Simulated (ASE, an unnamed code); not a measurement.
## Convergence of a linear-scaling basis for BN(111) slab, H on both faces (200 atoms)

Wanted: errors and times of a linear-scaling basis for BN(111) slab, H on both faces (200 atoms). A setting counts as converged where the r.m.s. difference of forces stays under 1 % of the r.m.s. force.

Calculated with the unnamed code; Kohn-Sham DFT, PBEsol, PAW (set soft_2), plane waves.

## 1. Set-up

The cell holds 200 atoms: 75 B, 75 N and 50 H. Its edges and angles: a = 12.784 Å, b = 12.784 Å, c = 18.907 Å, α = 90.0°, β = 90.0°, γ = 60.0°. It derives from BN (zinc-blende). Zinc-blende BN (a = 3.616 Å), (111) slab of 6 atomic planes, 5 x 5 surface cells, H on the broken bonds of both faces, 12 Å of vacuum; displaced by a Gaussian of 0.02 Å. Regions: slab, 150 atoms (75 B and 75 N); hydrogen, 50 atoms (50 H). Vacuum lies along c.

Limits known from the start: Beside vacuum, support functions can miss their usual error bounds without a warning. The Brillouin zone is sampled at Γ only, in a cell whose shortest periodic width is 11 Å.

## 2. Plane-wave single point

The first run fixes the reference, at a cutoff of 420 eV.

input.yaml

```yaml
crystal:
  lattice:
    - [12.78449, 0.0, 0.0]
    - [6.39225, 11.07169, 0.0]
    - [0.0, 0.0, 18.90732]
  atoms:
    - { symbol: B, position: [0.1295, 0.13885, 0.39997] }
    - { symbol: "N", position: [0.20049, 0.19988, 0.37219] }
    - { symbol: B, position: [0.06795, 0.0644, 0.51047] }
    - { symbol: "N", position: [0.13342, 0.13304, 0.482] }
    - { symbol: B, position: [0.20216, 0.19834, 0.61629] }
    - { symbol: "N", position: [0.06922, 0.06489, 0.59208] }
    - { symbol: B, position: [0.13411, 0.33174, 0.39978] }
    - { symbol: "N", position: [0.19832, 0.40252, 0.37372] }
    - { symbol: B, position: [0.06816, 0.26709, 0.50933] }
    - { symbol: "N", position: [0.1346, 0.33248, 0.48257] }
    - { symbol: B, position: [0.19744, 0.40127, 0.61834] }
    - { symbol: "N", position: [0.0665, 0.26737, 0.59261] }
    - { symbol: B, position: [0.13143, 0.53184, 0.39914] }
    - { symbol: "N", position: [0.20056, 0.60199, 0.37206] }
    - { symbol: B, position: [0.06689, 0.46792, 0.51088] }
    - { symbol: "N", position: [0.1325, 0.53302, 0.4817] }
    - { symbol: B, position: [0.20466, 0.60069, 0.6216] }
    - { symbol: "N", position: [0.06629, 0.4709, 0.59152] }
    - { symbol: B, position: [0.13305, 0.73163, 0.40033] }
    - { symbol: "N", position: [0.20276, 0.79812, 0.3744] }
    - { symbol: B, position: [0.06534, 0.66869, 0.5093] }
    - { symbol: "N", position: [0.13339, 0.73349, 0.48303] }
    - { symbol: B, position: [0.19764, 0.80096, 0.61918] }
    - { symbol: "N", position: [0.06635, 0.66629, 0.58986] }
    - { symbol: B, position: [0.13303, 0.93429, 0.39927] }
    - { symbol: "N", position: [0.2025, 0.99832, 0.37055] }
    - { symbol: B, position: [0.06427, 0.8681, 0.51012] }
    - { symbol: "N", position: [0.13569, 0.93328, 0.4828] }
    - { symbol: B, position: [0.1968, 0.00123, 0.61908] }
    - { symbol: "N", position: [0.06792, 0.86632, 0.59196] }
    - { symbol: B, position: [0.33133, 0.13469, 0.3987] }
    - { symbol: "N", position: [0.39876, 0.19902, 0.3709] }
    [... 162 atom lines left out ...]
    - { symbol: H, position: [0.00014, 0.59953, 0.31632] }
    - { symbol: H, position: [0.00083, 0.59893, 0.68338] }
    - { symbol: H, position: [0.99996, 0.79986, 0.31671] }
    - { symbol: H, position: [0.99967, 0.79864, 0.68405] }
    - { symbol: H, position: [0.0004, 0.00098, 0.31773] }
    - { symbol: H, position: [0.00079, 0.99956, 0.68262] }
kpoints:
  mp_grid: { grid: [1, 1, 1] }
hamiltonian:
  xc: pbesol
scf:
  occupations: { method: fermi_dirac, width: 0.025 }
output:
  forces: true
  populations: true
  dos:
    method: { smearing: { sigma: 0.15 } }
    de: 0.1
    projected:
      site_lists:
        B: [B]
        H: [H]
        "N": ["N"]
        hydrogen: [150, 151, 152, 153, 154, 155, 156, 157, 158, 159, 160, 161, 162, 163, 164, 165, 166, 167, 168, 169, 170, 171, 172, 173, 174, 175, 176, 177, 178, 179, 180, 181, 182, 183, 184, 185, 186, 187, 188, 189, 190, 191, 192, 193, 194, 195, 196, 197, 198, 199]
  eigenvalues: true
  write_density: true
  write_potential: true
  volumetric_format: npy
```

On the command line:

```sh
dft run input.yaml --threads 8 --pin off --max-ram 15872MiB --backend cpu --events-out ev --progress --plain --runs-dir out
```

Numbers of over 12 decimals in the logs are rounded to 6 here.

Log:

```text
Engine: dft, aarch64-unknown-linux-gnu
Pseudopotentials: kind: paw
Pseudopotential: B, paw, valence charge 3, recommended cutoff 420 eV (normal), B.paw
Pseudopotential: N, paw, valence charge 5, recommended cutoff 420 eV (normal), N.paw
Pseudopotential: H, paw, valence charge 1, recommended cutoff 420 eV (normal), H.paw
[... 3 lines on functional and potentials left out ...]
Crystal: 200 atoms, lattice volume = 2676.254 Å³
Basis set: ecut = 420 eV, 52299 PW (Γ), exchange–correlation on 180×180×256 points (8 copies of the dense FFT grid, shifted against one another)
Bands: 525, of which v1, the nominal top of the filled ones, is band 325 counted from 1 (324 counted from 0)
Symmetry: 1 space group operations
Space group: P1 (ITA 1), of the structure as read, at distance tolerance 1.4e-4 Å
k-points: 1
[... 9 lines on functional and potentials left out ...]
Initial density: superposition of atomic densities (neutral atoms: chi_scale 0, normalization atom), corrected by the library's trained network
Initial wavefunctions: pseudopotential atomic-orbital guess
Functional: x = pbesol(κ = 0.804, μ = 0.123457), c = pbesol(β = 0.046)
SCF iter   1: F=—  HF=-40797.406401 eV  |F-HF|=—  |Δ(HF+E_count)|=         —  Δρ=9.31e-3  dr2=2.84e1  ethr=1.77e-3  ⟨swp⟩=8.0  Hψ=2968  notcnv=0  defer=135
preconditioner: auto → Resta (q_TF=auto, 2.155 Å⁻¹)  ε∞=2.3  [insulator: Δε(μ)=1.771 eV  Ē_g=16.080 eV  σ=0.025 eV  W_gap=1.00  n_scr=462 (ndim 8)  ℏωp=18.3 eV  f_vac=0.526  D(μ)=0.00/eV (n_scr^D=0)  ε∞_Penn≈2.3  vacuum switching on, ρ_ref=1.9e-2 e/Å³]
SCF iter   2: F=—  HF=-40791.425417 eV  |F-HF|=—  |Δ(HF+E_count)|=    5.98e0  Δρ=9.52e-3  dr2=9.68e0  ethr=1.77e-3  ⟨swp⟩=2.0  Hψ=745  notcnv=0  defer=193
preconditioner: auto → LDOS  [insulator: Δε(μ)=0.115 eV  Ē_g=15.745 eV  σ=0.025 eV  W_gap=0.81  n_scr=462 (ndim 8)  ℏωp=18.3 eV  f_vac=0.528  D(μ)=17.87/eV (n_scr^D=54)  ε∞_Penn≈2.4  β→1.0]
SCF iter   3: F=—  HF=-40790.885106 eV  |F-HF|=—  |Δ(HF+E_count)|=   5.40e-1  Δρ=3.53e-3  dr2=3.36e0  ethr=1.49e-3  ⟨swp⟩=2.0  Hψ=610  notcnv=0  defer=187
SCF iter   4: F=—  HF=-40790.635200 eV  |F-HF|=—  |Δ(HF+E_count)|=   2.50e-1  Δρ=3.47e-3  dr2=1.33e0  ethr=5.17e-4  ⟨swp⟩=2.0  Hψ=375  notcnv=0  defer=187
SCF iter   5: F=—  HF=-40790.629107 eV  |F-HF|=—  |Δ(HF+E_count)|=   6.09e-3  Δρ=3.04e-3  dr2=1.61e0  ethr=2.05e-4  ⟨swp⟩=2.0  Hψ=613  notcnv=0  defer=187
SCF iter   6: F=—  HF=-40790.545951 eV  |F-HF|=—  |Δ(HF+E_count)|=   8.32e-2  Δρ=1.04e-3  dr2=2.26e-1  ethr=2.05e-4  ⟨swp⟩=1.0  Hψ=338  notcnv=0  defer=187
SCF iter   7: F=—  HF=-40790.535481 eV  |F-HF|=—  |Δ(HF+E_count)|=   1.05e-2  Δρ=4.18e-4  dr2=1.78e-2  ethr=3.47e-5  ⟨swp⟩=2.0  Hψ=351  notcnv=0  defer=187
SCF iter   8: F=—  HF=-40790.536690 eV  |F-HF|=—  |Δ(HF+E_count)|=   1.21e-3  Δρ=5.32e-4  dr2=5.63e-2  ethr=2.74e-6  ⟨swp⟩=2.0  Hψ=555  notcnv=0  defer=187
SCF iter   9: F=—  HF=-40790.535054 eV  |F-HF|=—  |Δ(HF+E_count)|=   1.64e-3  Δρ=2.67e-4  dr2=1.09e-2  ethr=2.74e-6  ⟨swp⟩=2.0  Hψ=557  notcnv=0  defer=187
SCF iter  10: F=—  HF=-40790.534609 eV  |F-HF|=—  |Δ(HF+E_count)|=   4.45e-4  Δρ=1.21e-4  dr2=2.71e-3  ethr=1.68e-6  ⟨swp⟩=1.0  Hψ=338  notcnv=0  defer=187
SCF iter  11: F=—  HF=-40790.534476 eV  |F-HF|=—  |Δ(HF+E_count)|=   1.34e-4  Δρ=3.81e-5  dr2=1.18e-4  ethr=4.16e-7  ⟨swp⟩=2.0  Hψ=595  notcnv=0  defer=187
SCF iter  12: F=—  HF=-40790.534525 eV  |F-HF|=—  |Δ(HF+E_count)|=   4.92e-5  Δρ=1.79e-5  dr2=2.40e-5  ethr=1.82e-8  ⟨swp⟩=2.0  Hψ=632  notcnv=0  defer=187
SCF iter  13: F=—  HF=-40790.533034 eV  |F-HF|=—  |Δ(HF+E_count)|=   1.49e-3  Δρ=9.94e-6  dr2=7.04e-6  ethr=3.69e-9  ⟨swp⟩=3.0  Hψ=590  notcnv=0  defer=187
SCF iter  14: F=—  HF=-40790.533034 eV  |F-HF|=—  |Δ(HF+E_count)|=   2.98e-7  Δρ=4.54e-6  dr2=1.48e-6  ethr=1.08e-9  ⟨swp⟩=2.0  Hψ=664  notcnv=0  defer=187
SCF iter  15: F=—  HF=-40790.533034 eV  |F-HF|=—  |Δ(HF+E_count)|=   1.27e-7  Δρ=2.79e-6  dr2=6.90e-7  ethr=2.28e-10  ⟨swp⟩=3.0  Hψ=590  notcnv=0  defer=187
SCF iter  16: F=—  HF=-40790.533034 eV  |F-HF|=—  |Δ(HF+E_count)|=   3.16e-8  Δρ=1.48e-6  dr2=1.85e-7  ethr=1.06e-10  ⟨swp⟩=3.0  Hψ=590  notcnv=0  defer=187
SCF iter  17: F=-40790.533034 eV  HF=-40790.533034 eV  |F-HF|=3.13e-8  |Δ(HF+E_count)|=   3.47e-8  Δρ=8.35e-7  dr2=7.63e-8  ethr=1.54e-11  ⟨swp⟩=38.0  Hψ=7106  notcnv=0
SCF 1 converged in 17 iterations: F = -40790.533034 eV  dr2 = 7.63e-8
  greatest PAW one-centre occupation: 0.796 electrons in one spin orbital (limit 2), on the N atom at site 121 (counted from 0), in its partial waves of l = 0
WARN: The output density's exchange-correlation potential varies sharply where the density is thin. Do not read a vacuum level from v_tot or v_xc, or from such a field of the output density. On a cell that repeats whose density bears no net charge and no dipole along the vacuum's axis use v_es (v_loc + v_h of the components); [...]
SCF converged after 17 iterations
Free energy (F): -40790.533034 eV
Harris-Foulkes:  -40790.533034 eV  (|F-HF|=3.13e-8)
Internal energy: -40790.466150 eV  (E = F + TS)
E sigma→0 (E₀):  -40790.499592 eV
Entropy (-TS):   -0.066884 eV (-0.334 meV/atom)
Fermi energy:    1.386702 eV
--- Per-component energies (eV) ---
  E_band       = -4897.260411
  E_kinetic    = 14533.132158
  E_local      = -366743.362756  (includes V_loc(G=0)·N_el)
  E_nonlocal   = 4355.372392
  E_hartree    = 176951.260237
  E_xc         = -7368.643998
  E_vxc        = -9218.476394  (∫ρ·V_xc dr)
  E_paw        = -14918.467932  (= ΣΔE_a)
  E_vpaw       = -1726.443670  (= ΣTr[D̂ρ^β])
  E_aug_tail   = -0.056663  (compensation charges beyond the density's cutoff)
  E_ewald      = 152397.089681
  E_core_change = 3.210732  (= ΣΔE_core)
  E_smearing   = -0.066884  (= −TS)
  E_closure    = 0.000000  (closes the sum)
  Σ components = -40790.533034   (vs F -40790.533034, Δ=0.00e0)
--- Forces (eV/Å), atoms counted from 1 ---
  atom   1  B      0.76552323    -2.11236057     1.03050514
  atom   2  N     -0.76370455     0.62245263    -0.20080035
  atom   3  B      0.14516361     0.81836701     1.52899077
  atom   4  N      0.00065738     0.53758221    -1.79556233
  atom   5  B     -0.52504404     0.51375198     2.30234600
  atom   6  N     -1.48538199     1.27738107    -1.51047885
  atom   7  B      0.15973977     1.03617049     0.73813393
  atom   8  N      0.25365451    -1.37510874    -3.02081500
  atom   9  B     -1.02397185    -0.08292132     2.45271514
  atom  10  N     -0.58182157     0.61652506    -2.18881221
  atom  11  B      0.67653279    -0.14732516     1.02644167
  atom  12  N     -0.07399878    -0.00768240    -1.59926973
  atom  13  B      1.00137870     1.03256389     1.20586818
  atom  14  N     -0.79480142    -1.23448768     0.43564051
[...]
atom 199  H     -0.23693143    -0.30923029    -0.10364809
  atom 200  H     -0.05561053    -0.02559389     0.06165625
  max |Σ_I F_I| component: 1.55e-4 eV/Å
--- Band table (eV) ---
  k-point 0: bands = ["-21.2493", "-20.6101", "-20.5069", "-20.4640", [... 509 levels ...], "10.9011", "10.9117", "10.9323", "10.9518", "10.9717", "10.9833", "10.9986", "11.0311", "11.0439", "11.0550", "11.0705", "11.0880"]
--- Löwdin populations: 200 sites ---
  site symbol       q [e]
     0      B      2.6715
     1      N      5.3483
     2      B      2.7090
[...]
199      H      0.9335
  spilling = 0.006065 (of n_electrons = 650.000000)
```

Run time: 59 s. Hardware: 8 threads of Arm Neoverse V1, shared host; peak memory 3.8 GiB.

The program notes that the exchange-correlation potential is rough where the density is thin.

Numbers from this run:

```yaml
free_energy: -40790.5330 eV
free_energy_per_atom: -203.9527 eV/atom
scf_cycles: 17
r_m_s_force_component: 1.024 eV/Å
longest_force: 4.076 eV/Å
fermi_energy: 1.387 eV
levels_partly_filled_by_over_2_per_cent: 2
spilling_of_the_projection: 0.006065
```

Length of the force by element:

| element | coordination | atoms | mean length of the force (eV/Å) | spread | least | most |
| --- | --- | --- | --- | --- | --- | --- |
| B | all | 75 | 1.67 | 0.710 | 0.229 | 3.45 |
| H | all | 50 | 0.733 | 0.634 | 0.0869 | 2.81 |
| N | all | 75 | 1.95 | 0.816 | 0.0376 | 4.08 |

Löwdin charges by element (they lack the spilled electrons, 0.020 e an atom on average):

| element | coordination | atoms | mean charge (e) | spread | least | most |
| --- | --- | --- | --- | --- | --- | --- |
| B | all | 75 | 0.230 | 0.106 | 0.0725 | 0.329 |
| H | all | 50 | 0.162 | 0.0932 | 0.0588 | 0.278 |
| N | all | 75 | -0.285 | 0.0525 | -0.386 | -0.223 |

By region:

| region | atoms | mean length of the force (eV/Å) |
| --- | --- | --- |
| slab | 150 | 1.81 |
| hydrogen | 50 | 0.733 |

States in the cell by windows of 1 eV, zero at the Fermi level; the larger projections on atomic orbitals stand beside the total:

| from (eV) | to (eV) | total | N p | B p | H s | hydrogen | B s |
| --- | --- | --- | --- | --- | --- | --- | --- |
| -10 | -9 | 40.3 | 25.0 | 9.4 | 1.6 | 1.6 | 3.1 |
| -9 | -8 | 27.7 | 16.5 | 5.3 | 1.3 | 1.3 | 3.0 |
| -8 | -7 | 64.5 | 42.1 | 13.0 | 1.5 | 1.5 | 5.7 |
| -7 | -6 | 53.2 | 33.5 | 13.3 | 1.5 | 1.5 | 3.7 |
| -6 | -5 | 39.2 | 26.3 | 8.6 | 1.1 | 1.1 | 1.6 |
| -5 | -4 | 63.1 | 40.1 | 16.6 | 2.4 | 2.4 | 2.7 |
| -4 | -3 | 36.7 | 25.1 | 9.2 | 0.8 | 0.8 | 1.1 |
| -3 | -2 | 27.4 | 19.9 | 5.7 | 0.3 | 0.3 | 0.7 |
| -2 | -1 | 7.3 | 5.3 | 1.7 | 0.3 | 0.3 | 0.0 |
| -1 | 0 | 58.4 | 15.8 | 20.6 | 18.2 | 18.2 | 2.3 |
| 0 | 1 | 15.2 | 3.6 | 1.2 | 4.8 | 4.8 | 0.1 |
| 1 | 2 | 0.1 | 0.0 | 0.0 | 0.0 | 0.0 | 0.0 |
| 2 | 3 | 22.3 | 1.6 | 3.4 | 6.1 | 6.1 | 0.2 |
| 3 | 4 | 12.8 | 1.3 | 3.1 | 2.2 | 2.2 | 0.3 |
| 4 | 5 | 27.3 | 2.3 | 5.6 | 1.6 | 1.6 | 0.4 |

Between -23 and -10 eV lie 231 more states.

The levels nearest the highest filled one (over half full), pooled over k-points and spins:

| level less the highest filled one (eV) | occupation |
| --- | --- |
| -0.305 | 2 |
| -0.271 | 2 |
| -0.233 | 2 |
| -0.170 | 2.00 |
| -0.097 | 1.98 |
| 0 | 1.34 |
| 0.0342 | 0.682 |
| 0.570 | 0 |
| 0.592 | 0 |
| 0.617 | 0 |
| 0.654 | 0 |
| 0.713 | 0 |

Planar average of the electrostatic potential energy along the normal, with the Fermi level as zero, after a running mean with a triangular window 4 Å wide at its base:

| height (Å) | potential energy (eV) |
| --- | --- |
| 0.0 | 4.61 |
| 0.6 | 4.23 |
| 1.0 | 3.95 |
| 1.6 | 3.57 |
| 2.2 | 3.19 |
| 2.7 | 2.88 |
| 3.2 | 2.42 |
| 3.7 | 2.00 |
| 4.3 | 1.15 |
| 4.9 | -0.17 |
| 5.3 | -1.92 |
| 5.9 | -5.33 |
| 6.5 | -8.67 |
| 6.9 | -10.65 |
| 7.5 | -11.87 |
| 8.0 | -11.74 |
| 8.6 | -11.19 |
| 9.2 | -10.56 |
| 9.6 | -10.06 |
| 10.2 | -9.36 |
| 10.8 | -8.59 |
| 11.2 | -7.76 |
| 11.8 | -5.38 |
| 12.3 | -2.70 |
| 12.9 | 1.19 |
| 13.4 | 4.65 |
| 13.9 | 6.14 |
| 14.5 | 6.83 |
| 15.1 | 6.91 |
| 15.5 | 6.72 |
| 16.1 | 6.37 |
| 16.5 | 6.10 |
| 17.1 | 5.72 |
| 17.7 | 5.35 |
| 18.2 | 5.07 |
| 18.8 | 4.70 |

Electrostatic potential energy in the ca plane at fractional y = 0.000, with atoms of N and B and H within 0.2 Å of it. With pseudopotentials it is smooth inside the atoms' cores, unlike the true potential.

Values in eV, 13 rows by 16 columns, each cell a mean:
```
  6   5   4   3   0 -15 -14   0   0 -10  -8   5   9   8   7   6
  6   5   4   3   1  -3  -8  -4  -2  -2   2   8   9   8   7   6
  6   5   4   3  -3 -34 -22   2   2 -19 -24  -2   9   8   7   6
  6   5   4   3   1  -3  -8  -3  -2  -1   3   8   9   8   7   6
  6   5   4   3  -1 -15 -12   0   0  -8  -9   4   9   8   7   6
  6   5   4   3  -2 -24 -17   1   1 -13 -16   1   9   8   7   6
  6   5   4   3   2  -1  -6  -3  -3  -1   5   9   9   8   7   6
  6   5   4   3  -3 -30 -20   2   2 -17 -22   0   9   8   7   6
  6   5   4   3   1  -7  -9  -1  -1  -5  -2   7   9   8   7   6
  6   5   4   3   1  -9 -10  -1   0  -4  -1   7   9   8   7   6
  6   5   4   3  -3 -30 -20   2   2 -18 -23   0   9   8   7   6
  6   5   4   3   2  -1  -7  -3  -4  -2   5   9   9   8   7   6
  6   5   4   3  -2 -23 -17   1   1 -13 -15   2   9   8   7   6
```
Columns run along c (18.9 Å; values clipped at the 3rd and 97th percentile), rows up along a (12.8 Å). Atoms in or near the plane, at fractional coordinates: N at (0.37, 0.20), B at (0.62, 0.20), N at (0.37, 0.40), B at (0.62, 0.40), N at (0.37, 0.60), B at (0.62, 0.60), N at (0.37, 0.80), B at (0.62, 0.80), N at (0.37, 0.00), B at (0.62, 0.00), H at (0.32, 0.20), H at (0.68, 0.20), H at (0.32, 0.40), H at (0.68, 0.40) and more.

Valence density in the ca plane at fractional y = 0.000, with atoms of N and B and H within 0.2 Å of it. It is the smooth field of the valence electrons, not physical close to the nuclei.

Ten steps, logarithmic in the rise over the least value, from '0' (0.0 e/Å³) to '9' (3.6 e/Å³), each cell a mean:
```
00000000000025789863344335666664100000000000
00000000000012356654676545664432000000000000
00000000000001245555677556664321000000000000
00000000000014578754455445666553100000000000
00000000000026899963333235657774100000000000
00000000000024689853444335666663100000000000
00000000000001346655676545664321000000000000
00000000000001346655677546664321000000000000
00000000000024678853454335666653100000000000
00000000000026899963333234657775200000000000
00000000000014678854455445666553100000000000
00000000000001345555677556764321000000000000
00000000000012356654566546664431000000000000
00000000000025789853344335666764100000000000
00000000000026899963333335657774100000000000
00000000000013567754565445665542100000000000
00000000000001245555677556664221000000000000
00000000000012467754566445665432000000000000
00000000000026899963333335666774100000000000
00000000000025789863343335667774100000000000
00000000000012467654566546765432000000000000
00000000000001245555677556764221000000000000
00000000000013567754565445665542100000000000
00000000000026899963333335657774100000000000
```
Columns run along c (18.9 Å), rows up along a (12.8 Å). Atoms in or near the plane, at fractional coordinates: N at (0.37, 0.20), B at (0.62, 0.20), N at (0.37, 0.40), B at (0.62, 0.40), N at (0.37, 0.60), B at (0.62, 0.60), N at (0.37, 0.80), B at (0.62, 0.80), N at (0.37, 0.00), B at (0.62, 0.00), H at (0.32, 0.20), H at (0.68, 0.20), H at (0.32, 0.40), H at (0.68, 0.40) and more.

Mean Löwdin charges: B +0.23, H +0.16, N -0.29 e (they miss 0.61 % of the electrons, so they add up to more than the cell's charge). Charges this small depend on the projection, at times even in sign. The potential slopes across the vacuum by 0.63 eV/Å: the slab bears a dipole, and with periodic images along the normal there is no flat vacuum level to read.

(Continued in part 2 of 2.)

[Logs are printed without paths, hosts, clocks, repeated set-up lines and the standing remarks that a program may print on its own settings, such as how far it seeks lower states.]

[Hosts, paths, dates, database ids (printed as entryN), source tags and the programs' standing remarks are cut or masked in the printed files.]
